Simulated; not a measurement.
Records of electronic-structure calculations.

### Hf2CO2 MXene monolayer in a perpendicular field

The cell holds 5 atoms: 2 O, 2 Hf and 1 C. Cell: a = 3.260 Å, b = 3.260 Å, c = 22.630 Å, α = 90.0°, β = 90.0°, γ = 120.0°. Vacuum lies along c.

| Property | Result |
| --- | --- |
| method | plane-wave DFT, PBE-D3(BJ), built-in PAW (and 1 further level or step) |
| program | unnamed code |
| settings of one run | cutoff 420 eV, 18×18×1 k-mesh, smearing width 0.02585 eV, 1 layers, stack Hf2CO2 MXene monolayer |
| cost | 4 runs, 2.9 min in all on 2 threads of Arm Neoverse V2, shared host (the runs of this entry) |
| notes | The program’s warnings: xc potential rough in thin density. Semilocal functionals give gaps that are too small, and excitons are not included. Spin-orbit coupling is left out, which matters for the bands of elements this heavy. The MXene’s terminations sit over the metal atoms of its far layer; the site over carbon or nitrogen, which some compounds prefer, was not run. |
| gap without field | 0.969 eV |
| ionisation energy, upper face | 5.37 eV |
| electron affinity, upper face | 4.40 eV |
| equivalent conductor thickness, atoms held | 5.53 Å |

The induced dipole equals that of a perfect conductor 5.53 Å thick, while the outer atoms lie 4.63 Å apart; an out-of-plane ε follows only once a thickness t is chosen, by 1 − 1/ε = 5.53 Å / t. The gap stays within 0.01 eV of 0.97 eV over the fields run, up to 0.1 V/Å in size.

[Hosts, paths, dates, database ids (printed as entryN), source tags and the programs' standing remarks are cut or masked in the printed files.]

[Maps of the electrostatic potential energy from the program leave out the sawtooth potential of an applied field or a dipole correction, so their vacuum need not be flat; planar profiles and work functions include it.]
